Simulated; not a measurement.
**C chain started as a zigzag: period, moment and channels by functional**

Wanted: the relaxed geometry and the open channels of the C chain started as a zigzag, by several methods.

Method: DFT PBE, plane waves, PAW; relaxation of a chain's period, in the first sound run; inputs show where later runs differ.

Report form: the programs' logs are mostly left out.

**1. Set-up**

The cell holds 2 atoms: 2 C. Its edges and angles: a = 9.000 Å, b = 7.500 Å, c = 2.550 Å, α = 90.0°, β = 90.0°, γ = 90.0°. Vacuum lies along a and b. The structure's axis is c.

**2. Relaxing the period, level PBE, cutoff 420 eV**

Band widths follow the bond lengths, so the chain is relaxed first. The atoms and the third cell vector are free; the box across stays fixed as vacuum. Moments are seeded so that a magnetic state can form if it lies lower. A Fermi-Dirac smearing is set since the result may be a metal. The pressure printed is a third of the stress's trace over the whole box, vacuum included; only the stress along the axis is relaxed.

Contents of input.yaml:

```yaml
crystal:
  lattice:
    - [9.0, 0.0, 0.0]
    - [0.0, 7.5, 0.0]
    - [0.0, 0.0, 2.5499526482]
  atoms:
    - { symbol: C, position: [0.462337948, 0.5, 0.0], spin: 0.3 }
    - { symbol: C, position: [0.537662052, 0.5, 0.5], spin: 0.3 }
magnetization:
  spin_polarized: true
kpoints:
  mp_grid: { grid: [1, 1, 32] }
scf:
  occupations: { method: fermi_dirac, width: 0.05 }
hamiltonian:
  xc: pbe
relax:
  cell: { fix: [a, b, alpha, beta, gamma] }
  max_steps: 60
```

Command:

```
$ dft run input.yaml --threads 4 --pin off --max-ram 8192MiB --backend cpu --events-out ev --progress --plain --runs-dir out
```

Wall time 8.7 s (4 threads of Arm Neoverse V2, shared host); peak memory 0.39 GiB.

Relaxation path:

```
step  energy less that of the first step (eV)  largest force component (eV/Å)  pressure (GPa)  volume (Å³)
   1                                   0.0000                          6.6073           -3.28       172.12
   2                                  -0.8318                          4.3963           -2.46       172.98
   3                                  -1.4153                          0.4152            3.47       164.54
   4                                  -1.7501                          0.6051           -0.12       173.00
   5                                  -1.7853                          0.0025            0.05       173.02
   6                                  -1.7853                          0.0000           -0.04       173.21
   7                                  -1.7853                          0.0000           -0.01       173.15
  8*                                  -1.7856                          0.0000            0.01       173.15
```

Relaxation steps marked * repeat the geometry before them on a plane-wave basis chosen anew for their cell, so energy and pressure can jump there.

Forces are held to the 8 operations that the run works with; a distortion that breaks them can't arise in this run.

```
cell as run  before  after  change
      c (Å)   2.550  2.565  +0.6 %
```

The atoms that moved most (Å, along periodic axes as changes of fractional coordinates times the final cell, across vacuum about the mean position):

```
atom      dx     dy     dz  length
  C1   0.339  0.000  0.000   0.339
  C2  -0.339  0.000  0.000   0.339
```

The relaxed structure:

```xyz
2
Lattice="9.0000 0.0000 0.0000 0.0000 7.5000 0.0000 0.0000 0.0000 2.5652" Properties=species:S:1:pos:R:3
C     4.5000    3.7500    0.0000
C     4.5000    3.7500    1.2826
```

This step gave:

* energy at zero smearing: -499.9132 eV
* cell length along the wire: 2.565 Å

The cell's length comes to 2.565 Å with no moment. The two atoms stand evenly on a line, so the true period is half of it.

**3. The wire at its relaxed period, level PBE, cutoff 420 eV**

This step: DFT PBE, plane waves, PAW; channels and complex bands of a perfect chain.

At the relaxed period the Bloch states of the perfect chain are found at each energy: those that move forward count the open channels, and those that decay describe how a disturbance dies away inside the wire itself. An energy step of 0.035 eV is under the 0.039 eV that the program asks for its thermal average at 300 K.

Contents of input.yaml:

```yaml
crystal:
  lattice:
    - [9.0, 0.0, 0.0]
    - [0.0, 7.5, 0.0]
    - [0.0, 0.0, 2.5651506509]
  atoms:
    - { symbol: C, position: [0.499999787, 0.5, 0.0] }
    - { symbol: C, position: [0.500000213, 0.5, 0.5] }
kpoints:
  mp_grid: { grid: [1, 1, 32] }
  band_path: { path: ["Γ", Z], npoints: 60 }
scf:
  occupations: { method: fermi_dirac, width: 0.05 }
hamiltonian:
  xc: pbe
output:
  transmission:
    e_range: [-2, 2]
    de: 0.035
    kmesh: [1, 1]
    reduced_basis: true
    leads: [[0, 0]]
  dos: { projected: true, e_range: [-6, 4] }
  write_potential: true
  write_density: true
  volumetric_format: npy
  elf: true
```

The job ended after 7.6 s (4 threads; peak memory 0.44 GiB; 25 s of CPU time).

This step gave:

```
channels at the energy nearest the Fermi level, one spin : 2
conductance of the lead as this run defines it           : 2.000 G₀
band gap                                                 : 0 eV
```

The open channels of the lead, one spin stays at 2 for energy from -2 to 1.99 eV.

The slowest values at each energy, most degenerate partners merged, listed up to 1.5 1/Å. Im kz of the slowest decaying states against energy, zero at the Fermi level:

```
energy (eV)  decay 1 (Å⁻¹)  decay 2 (Å⁻¹)  decay 3 (Å⁻¹)  decay 4 (Å⁻¹)
     -2.000          0.864           1.29           1.46           1.46
     -1.790          0.866           1.27           1.44           1.44
     -1.615          0.868           1.25           1.42           1.43
     -1.405          0.869           1.23           1.40           1.41
     -1.195          0.869           1.20           1.38           1.39
     -0.985          0.870           1.18           1.36           1.37
     -0.810          0.869           1.16           1.34           1.35
     -0.600          0.869           1.14           1.32           1.33
     -0.390          0.867           1.11           1.30           1.31
     -0.215          0.866           1.09           1.29           1.29
     -0.005          0.864           1.06           1.26           1.27
      0.205          0.861           1.04           1.24           1.25
      0.415          0.859           1.01           1.22           1.22
      0.590          0.856          0.985           1.20           1.21
      0.800          0.852          0.955           1.18           1.18
      1.010          0.848          0.925           1.15           1.16
      1.185          0.844          0.899           1.13           1.14
      1.395          0.839          0.867           1.11           1.11
      1.605          0.833          0.834           1.08           1.09
      1.815          0.799          0.827           1.06           1.06
```

The electronic bands at the labelled points (eV, zero at the Fermi level):

```
  point  band 3  band 4  band 5  band 6  band 7  band 8
      Γ   -5.32   -5.32    4.16    6.05    6.11    6.88
halfway   -3.97   -3.97    5.53    6.18    6.18    7.47
      Z    0.00    0.00    0.00    0.00    9.41    9.41
```

Electrostatic potential energy in the ca plane at fractional y = 0.500, with atoms of C within 0.2 Å of it. With pseudopotentials it is smooth inside the atoms' cores, unlike the true potential.

Values in eV, 24 rows by 13 columns, each cell a mean:
```
  1   1   1   1   1   1   1   1   1   1   1   1   1
  1   1   1   1   1   1   1   1   1   1   1   1   1
  1   1   1   1   1   1   1   1   1   1   1   1   1
  1   1   1   1   1   1   1   1   1   1   1   1   1
  1   1   1   1   1   1   1   1   1   1   1   1   1
  1   1   1   1   1   1   1   1   1   1   1   1   1
  1   1   1   1   1   1   1   1   1   1   1   1   1
  1   1   1   1   1   1   1   1   1   1   1   1   1
 -1  -1   0   0   0  -1  -1  -1  -1   0   0   0  -1
 -9  -8  -6  -4  -5  -7  -9  -9  -7  -5  -4  -6  -8
-48 -42 -28 -17 -21 -36 -47 -47 -36 -21 -17 -28 -42
-69 -68 -55 -35 -43 -66 -69 -69 -66 -43 -35 -55 -68
-64 -59 -43 -26 -33 -54 -64 -64 -54 -33 -26 -43 -59
-23 -20 -13  -9 -10 -16 -22 -22 -16 -10  -9 -13 -20
 -3  -3  -2  -2  -2  -2  -3  -3  -2  -2  -2  -2  -3
  0   0   0   0   0   0   0   0   0   0   0   0   0
  1   1   1   1   1   1   1   1   1   1   1   1   1
  1   1   1   1   1   1   1   1   1   1   1   1   1
  1   1   1   1   1   1   1   1   1   1   1   1   1
  1   1   1   1   1   1   1   1   1   1   1   1   1
  1   1   1   1   1   1   1   1   1   1   1   1   1
  1   1   1   1   1   1   1   1   1   1   1   1   1
  1   1   1   1   1   1   1   1   1   1   1   1   1
  1   1   1   1   1   1   1   1   1   1   1   1   1
```
Columns run along c (2.6 Å; values clipped at the 3rd and 97th percentile), rows up along a (9.0 Å). Atoms in or near the plane, at fractional coordinates: C at (0.00, 0.50), C at (0.50, 0.50).

Valence density in the ca plane at fractional y = 0.500, with atoms of C within 0.2 Å of it. It is the smooth field of the valence electrons, not physical close to the nuclei.

Values in e/Å³, 24 rows by 13 columns, each cell a mean:
```
0.0 0.0 0.0 0.0 0.0 0.0 0.0 0.0 0.0 0.0 0.0 0.0 0.0
0.0 0.0 0.0 0.0 0.0 0.0 0.0 0.0 0.0 0.0 0.0 0.0 0.0
0.0 0.0 0.0 0.0 0.0 0.0 0.0 0.0 0.0 0.0 0.0 0.0 0.0
0.0 0.0 0.0 0.0 0.0 0.0 0.0 0.0 0.0 0.0 0.0 0.0 0.0
0.0 0.0 0.0 0.0 0.0 0.0 0.0 0.0 0.0 0.0 0.0 0.0 0.0
0.0 0.0 0.0 0.0 0.0 0.0 0.0 0.0 0.0 0.0 0.0 0.0 0.0
0.0 0.0 0.0 0.0 0.0 0.0 0.0 0.0 0.0 0.0 0.0 0.0 0.0
0.0 0.0 0.0 0.0 0.0 0.0 0.0 0.0 0.0 0.0 0.0 0.0 0.0
0.1 0.1 0.1 0.1 0.1 0.1 0.1 0.1 0.1 0.1 0.1 0.1 0.1
0.5 0.5 0.4 0.4 0.4 0.5 0.5 0.5 0.5 0.4 0.4 0.4 0.5
1.3 1.3 1.3 1.3 1.3 1.3 1.3 1.3 1.3 1.3 1.3 1.3 1.3
1.8 2.0 2.2 2.3 2.3 2.1 1.8 1.8 2.1 2.3 2.3 2.2 2.0
1.6 1.7 1.9 1.9 1.9 1.8 1.6 1.6 1.8 1.9 1.9 1.9 1.7
0.8 0.8 0.8 0.8 0.8 0.8 0.8 0.8 0.8 0.8 0.8 0.8 0.8
0.2 0.2 0.2 0.2 0.2 0.2 0.2 0.2 0.2 0.2 0.2 0.2 0.2
0.1 0.1 0.1 0.1 0.1 0.1 0.1 0.1 0.1 0.1 0.1 0.1 0.1
0.0 0.0 0.0 0.0 0.0 0.0 0.0 0.0 0.0 0.0 0.0 0.0 0.0
0.0 0.0 0.0 0.0 0.0 0.0 0.0 0.0 0.0 0.0 0.0 0.0 0.0
0.0 0.0 0.0 0.0 0.0 0.0 0.0 0.0 0.0 0.0 0.0 0.0 0.0
0.0 0.0 0.0 0.0 0.0 0.0 0.0 0.0 0.0 0.0 0.0 0.0 0.0
0.0 0.0 0.0 0.0 0.0 0.0 0.0 0.0 0.0 0.0 0.0 0.0 0.0
0.0 0.0 0.0 0.0 0.0 0.0 0.0 0.0 0.0 0.0 0.0 0.0 0.0
0.0 0.0 0.0 0.0 0.0 0.0 0.0 0.0 0.0 0.0 0.0 0.0 0.0
0.0 0.0 0.0 0.0 0.0 0.0 0.0 0.0 0.0 0.0 0.0 0.0 0.0
```
Columns run along c (2.6 Å), rows up along a (9.0 Å). Atoms in or near the plane, at fractional coordinates: C at (0.00, 0.50), C at (0.50, 0.50).

ELF in the ca plane at fractional y = 0.500, with atoms of C within 0.2 Å of it. It is the smooth field of the valence electrons, not physical close to the nuclei.

Ten even steps from '_' (0.00) to '@' (0.88), each cell a mean:
```
__________________________
__________________________
__________________________
__________________________
__________________________
__________________________
__________________________
::::::::::::::::::::::::::
++++++++++++++++++++++++++
####%%%%%%########%%%%%%##
++**%%@@@@##++++##@@@@%%**
__::%%@@@@++____++@@@@%%::
::==%%@@@@**::::**@@@@%%==
####%%@@@@%%####%%@@@@%%##
******##************##****
--------------------------
..........................
__________________________
__________________________
__________________________
__________________________
__________________________
__________________________
__________________________
```
Columns run along c (2.6 Å), rows up along a (9.0 Å). Atoms in or near the plane, at fractional coordinates: C at (0.00, 0.50), C at (0.50, 0.50).

By hand: the program gives 2.2957 × 10^14 S/m² over the cell's cross-section of 67.50 Å² = 6.750 × 10^-19 m², so one cell conducts 1.550 × 10^-4 S. Divided by G0 = 2e²/h = 7.748 × 10^-5 S this is 2.00 G0, a resistance of 6.45 kΩ.

At the computed energy nearest the Fermi level there are 2 channels a spin, and the thermal average gives 2.00 G₀.

**4. Relaxation of atoms and period**

This step: DFT PBEsol, plane waves, PAW; relaxation of a chain's period.

The relaxation is repeated under another functional. PBEsol weakens PBE's gradient terms and usually lands between LDA and PBE.

Contents of input.yaml:

```yaml
crystal:
  lattice:
    - [9.0, 0.0, 0.0]
    - [0.0, 7.5, 0.0]
    - [0.0, 0.0, 2.5499526482]
  atoms:
    - { symbol: C, position: [0.462337948, 0.5, 0.0], spin: 0.3 }
    - { symbol: C, position: [0.537662052, 0.5, 0.5], spin: 0.3 }
magnetization:
  spin_polarized: true
kpoints:
  mp_grid: { grid: [1, 1, 32] }
scf:
  occupations: { method: fermi_dirac, width: 0.05 }
hamiltonian:
  xc: pbesol
relax:
  cell: { fix: [a, b, alpha, beta, gamma] }
  max_steps: 60
```

Run time: 7.8 s. Hardware: 4 threads; peak memory 0.39 GiB.

Relaxation path:

```
step  energy less that of the first step (eV)  largest force component (eV/Å)  pressure (GPa)  volume (Å³)
   1                                   0.0000                          6.7579           -3.44       172.12
   2                                  -0.8696                          4.5066           -2.49       172.65
   3                                  -1.4608                          0.4002            3.60       164.22
   4                                  -1.8099                          0.6009           -0.05       172.69
   5                                  -1.8436                          0.0022            0.03       172.88
   6                                  -1.8436                          0.0001           -0.02       173.00
  7*                                  -1.8438                          0.0001           -0.01       173.00
```

Relaxation steps marked * repeat the geometry before them on a plane-wave basis chosen anew for their cell, so energy and pressure can jump there.

Forces are held to the 8 operations that the run works with; a distortion that breaks them can't arise in this run.

```
cell as run  before  after  change
      c (Å)   2.550  2.563  +0.5 %
```

The atoms that moved most (Å, along periodic axes as changes of fractional coordinates times the final cell, across vacuum about the mean position):

```
atom      dx     dy     dz  length
  C1   0.339  0.000  0.000   0.339
  C2  -0.339  0.000  0.000   0.339
```

Final coordinates:

```cif
data_structure
_symmetry_space_group_name_H-M 'P 1'
_symmetry_Int_Tables_number 1
_cell_length_a 9.0000
_cell_length_b 7.5000
_cell_length_c 2.5629
_cell_angle_alpha 90.000
_cell_angle_beta 90.000
_cell_angle_gamma 90.000
_cell_volume 173.00
loop_
_atom_site_label
_atom_site_type_symbol
_atom_site_fract_x
_atom_site_fract_y
_atom_site_fract_z
_atom_site_occupancy
C1 C 0.50000 0.50000 0.00000 1
C2 C 0.50000 0.50000 0.50000 1
```

The cell's length comes to 2.563 Å, -0.1 % against the first run, with no moment. The two atoms stand evenly on a line, so the true period is half of it.

**5. Bands of the perfect wire, level PBEsol, cutoff 420 eV**

This step: DFT PBEsol, plane waves, PAW; channels and complex bands of a perfect chain.

The channels are counted again under PBEsol, at the period that it gave.

Contents of input.yaml:

```yaml
crystal:
  lattice:
    - [9.0, 0.0, 0.0]
    - [0.0, 7.5, 0.0]
    - [0.0, 0.0, 2.5628974869]
  atoms:
    - { symbol: C, position: [0.500000787, 0.5, 0.0] }
    - { symbol: C, position: [0.499999213, 0.5, 0.5] }
kpoints:
  mp_grid: { grid: [1, 1, 32] }
  band_path: { path: ["Γ", Z], npoints: 60 }
scf:
  occupations: { method: fermi_dirac, width: 0.05 }
hamiltonian:
  xc: pbesol
output:
  transmission:
    e_range: [-2, 2]
    de: 0.035
    kmesh: [1, 1]
    reduced_basis: true
    leads: [[0, 0]]
  dos: { projected: true, e_range: [-6, 4] }
```

Elapsed: 7.5 s, on 4 threads; peak memory 0.43 GiB.

The open channels of the lead, one spin stays at 2 for energy from -2 to 1.99 eV.

At the computed energy nearest the Fermi level there are 2 channels a spin, and the thermal average gives 2.00 G₀.

**6. The relaxed wire**

This step: DFT LDA, plane waves, PAW; relaxation of a chain's period.

The relaxation is repeated under another functional. LDA has no gradient terms and tends to overbind, so it marks the short end of the likely bond lengths.

Contents of input.yaml:

```yaml
crystal:
  lattice:
    - [9.0, 0.0, 0.0]
    - [0.0, 7.5, 0.0]
    - [0.0, 0.0, 2.5499526482]
  atoms:
    - { symbol: C, position: [0.462337948, 0.5, 0.0], spin: 0.3 }
    - { symbol: C, position: [0.537662052, 0.5, 0.5], spin: 0.3 }
magnetization:
  spin_polarized: true
kpoints:
  mp_grid: { grid: [1, 1, 32] }
scf:
  occupations: { method: fermi_dirac, width: 0.05 }
hamiltonian:
  xc: lda
relax:
  cell: { fix: [a, b, alpha, beta, gamma] }
  max_steps: 60
```

Elapsed: 6.4 s, on 4 threads; peak memory 0.37 GiB; 23 s of CPU time.

The steps of the relaxation:

```
step  energy less that of the first step (eV)  largest force component (eV/Å)  pressure (GPa)  volume (Å³)
   1                                   0.0000                          7.1632           -3.80       172.12
   2                                  -0.9798                          4.7993           -2.66       172.10
   3                                  -1.6459                          0.4361            3.68       163.69
   4                                  -1.9965                          0.5245           -0.11       172.17
   5                                  -2.0193                          0.0038            0.01       172.11
   6                                  -2.0193                          0.0000           -0.01       172.16
  7*                                  -2.0193                          0.0000            0.01       172.16
```

Relaxation steps marked * repeat the geometry before them on a plane-wave basis chosen anew for their cell, so energy and pressure can jump there.

The run keeps the 8 symmetry operations that it works with, so distortions that break them were not tested.

```
cell as run  before  after  change
      c (Å)   2.550  2.550  +0.0 %
```

The atoms that moved most (Å, along periodic axes as changes of fractional coordinates times the final cell, across vacuum about the mean position):

```
atom      dx     dy     dz  length
  C1   0.339  0.000  0.000   0.339
  C2  -0.339  0.000  0.000   0.339
```

The relaxed structure:

```cif
data_structure
_symmetry_space_group_name_H-M 'P 1'
_symmetry_Int_Tables_number 1
_cell_length_a 9.0000
_cell_length_b 7.5000
_cell_length_c 2.5505
_cell_angle_alpha 90.000
_cell_angle_beta 90.000
_cell_angle_gamma 90.000
_cell_volume 172.16
loop_
_atom_site_label
_atom_site_type_symbol
_atom_site_fract_x
_atom_site_fract_y
_atom_site_fract_z
_atom_site_occupancy
C1 C 0.50000 0.50000 0.00000 1
C2 C 0.50000 0.50000 0.50000 1
```

The cell's length comes to 2.550 Å, -0.6 % against the first run, with no moment. The two atoms stand evenly on a line, so the true period is half of it.

**7. Bands of the perfect wire, level LDA, cutoff 420 eV**

This step: DFT LDA, plane waves, PAW; channels and complex bands of a perfect chain.

The channels are counted again under LDA, at the period that it gave.

Contents of input.yaml:

```yaml
crystal:
  lattice:
    - [9.0, 0.0, 0.0]
    - [0.0, 7.5, 0.0]
    - [0.0, 0.0, 2.5504813094]
  atoms:
    - { symbol: C, position: [0.499999703, 0.5, 0.0] }
    - { symbol: C, position: [0.500000297, 0.5, 0.5] }
kpoints:
  mp_grid: { grid: [1, 1, 32] }
  band_path: { path: ["Γ", Z], npoints: 60 }
scf:
  occupations: { method: fermi_dirac, width: 0.05 }
hamiltonian:
  xc: lda
output:
  transmission:
    e_range: [-2, 2]
    de: 0.035
    kmesh: [1, 1]
    reduced_basis: true
    leads: [[0, 0]]
  dos: { projected: true, e_range: [-6, 4] }
```

Elapsed: 6.9 s, on 4 threads; peak memory 0.43 GiB.

At the computed energy nearest the Fermi level there are 2 channels a spin, and the thermal average gives 2.00 G₀.

(Part 1 of 2 ends here.)

[Logs are printed without paths, hosts, clocks, repeated set-up lines and the standing remarks that a program may print on its own settings, such as how far it seeks lower states.]

[Hosts, paths, dates, database ids (printed as entryN), source tags and the programs' standing remarks are cut or masked in the printed files.]
